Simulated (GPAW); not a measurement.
# Calculated records

```
An Al chain with an O atom bridging one bond: converging a transmission
1.0
     9.00000    0.00000    0.00000
     0.00000    9.00000    0.00000
     0.00000    0.00000   29.00000
Al O
12 1
Direct
  0.50000 0.50000 0.04138
  0.50000 0.50000 0.12414
  0.50000 0.50000 0.20690
  0.50000 0.50000 0.28966
  0.50000 0.50000 0.37241
  0.50000 0.50000 0.45517
  0.50000 0.50000 0.54483
  0.50000 0.50000 0.62759
  0.50000 0.50000 0.71034
  0.50000 0.50000 0.79310
  0.50000 0.50000 0.87586
  0.50000 0.50000 0.95862
  0.61205 0.50000 0.50000
# method: GPAW LCAO, PAW setups; Landauer transmission from Green's functions with principal layers (ASE), zero bias (and 1 further level or step)
# program: GPAW 26.7.0
# settings of one run: DZP basis, LDA, grid spacing 0.18 Å, smearing width 0.1 eV, energies (-3, 3, 0.075) eV, broadening 0.0001 eV, 1×1×3 SCF mesh, 12 k-points along the leads, period 9.6 Å, temperature 77 K, bias (0.1, 0.2, 0.5, 1, 1.5, 2) V
# cost: 19 runs, 46 min in all on 2 threads of Intel Xeon Platinum 8259CL at 2.50GHz (Skylake/Cascade Lake), shared host (the runs of this entry)
# notes: The geometry was built from estimated bond lengths and not relaxed, so the numbers describe this model structure. The currents use the zero-bias T(E) throughout, which holds only while the bias is small against the distance to the nearest feature.
# conductance at the base settings: 0.476 G₀
# range over the smearing (0.01 to 0.4 eV): 0.305 to 0.562 G₀
# range over the width of the vacuum box (5 to 13 Å): 0.237 to 0.783 G₀
# range over the density threshold (1.0e-6 to 0.1): 0.472 to 0.478 G₀
# range over the grid spacing (0.14 to 0.3 Å): 0.476 to 0.494 G₀
```

[Logs are printed without paths, hosts, clocks, repeated set-up lines and the standing remarks that a program may print on its own settings, such as how far it seeks lower states.]

[Hosts, paths, dates, database ids (printed as entryN), source tags and the programs' standing remarks are cut or masked in the printed files.]
